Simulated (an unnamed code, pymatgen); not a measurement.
## What does AlTlVS4 look like in a diffractometer?

Space group R3m (no. 160), a = 3.7006 Å, c = 41.6566 Å.

| site | atom | x | y | z |
| --- | --- | --- | --- | --- |
| 3a | Tl | 2/3 | 1/3 | 0.3233 |
| 3a | V | 2/3 | 1/3 | 0.1068 |
| 3a | S | 2/3 | 1/3 | 0.0582 |
| 3a | S | 0 | 0 | 0.2808 |
| 3a | S | 0 | 0 | 0.1261 |
| 3a | S | 2/3 | 1/3 | 0.2057 |
| 3a | Al | 0 | 0 | 0.2289 |

The structure is made up (other elements in a known structure type) and was relaxed with DFT (PBEsol) in that symmetry; it need not be stable.

Predict the lines for neutrons of λ = 2.41 Å, 10° to 70° (lines of intensity 1 or more), with isotropic B of 0.57 Å² (Tl), 1.08 Å² (V), 1.06 Å² (S) and 0.87 Å² (Al).

| 2θ (°) | d (Å) | I | hkl |
| --- | --- | --- | --- |
| 19.990 | 6.9428 | 9.0 | 006 |
| 30.181 | 4.6285 | 25.9 | 009 |
| 40.623 | 3.4714 | 18.2 | 0 0 12 |
| 44.309 | 3.1954 | 69.0 | 101 |
| 46.332 | 3.0631 | 44.7 | 104 |
| 47.513 | 2.9912 | 1.8 | 015 |
| 50.561 | 2.8217 | 89.5 | 107 |
| 51.431 | 2.7771 | 13.2 | 0 0 15 |
| 52.399 | 2.7293 | 100.0 | 018 |
| 56.639 | 2.5401 | 13.3 | 1 0 10 |
| 59.018 | 2.4464 | 11.4 | 0 1 11 |
| 62.756 | 2.3143 | 9.2 | 0 0 18 |
| 64.251 | 2.2660 | 14.9 | 1 0 13 |
| 67.092 | 2.1806 | 30.0 | 0 1 14 |

The strongest lines are 018 at 52.40°, 107 at 50.56° and 101 at 44.31°. Calculated with pymatgen: kinematic powder neutron diffraction, constant wavelength, bound coherent scattering lengths of natural elements, Lorentz factor 1/(sin² θ cos θ), nuclear scattering alone. In this Laue class inequivalent planes fall at the same angle; a line is named by one strong member, which may differ between radiations.

Intensity goes as |F|² × multiplicity × Lorentz factor, with F = Σ b exp(−B s²) × Σ exp 2πi(hx + ky + lz) over the elements, s = sin θ/λ (b in fm):

| hkl | s (Å⁻¹) | Tl: b·T × phase sum | V: b·T × phase sum | S: b·T × phase sum | Al: b·T × phase sum | abs F | m | L | I |
| --- | --- | --- | --- | --- | --- | --- | --- | --- | --- |
| 018 | 0.183 | 8.61 × (2.63-1.44i) | -0.37 × (1.15+2.77i) | 2.75 × (6.95-0.08i) | 3.35 × (1.47-2.62i) | 51.4 | 6 | 5.7 | 100.0 |
| 006 | 0.072 | 8.75 × (2.79-1.10i) | -0.38 × (-1.90-2.32i) | 2.83 × (-2.52-0.32i) | 3.43 × (-2.10+2.14i) | 11.0 | 2 | 33.7 | 9.0 |
| 015 | 0.167 | 8.64 × (2.85-0.93i) | -0.37 × (2.02-2.22i) | 2.76 × (-8.59-0.32i) | 3.37 × (1.84+2.37i) | 6.4 | 6 | 6.7 | 1.8 |

For 018, |F| is 73 % of what all atoms in phase would give; for 015 it is 9 %.

Measured cost of the runs behind these results (AlTlVS4), all on 4 threads of Arm Neoverse V1, shared host:

| program | run | level | atoms | k-mesh | cutoff | wall time |
| --- | --- | --- | --- | --- | --- | --- |
| pymatgen | neutron powder pattern | – | – | – | – | 1.4 s |
| unnamed code | cell relaxation | PBEsol, spin-polarised | 7 | 8×8×8 | 420 eV | 6.7 min |

[A formula made up here can match a known compound.]
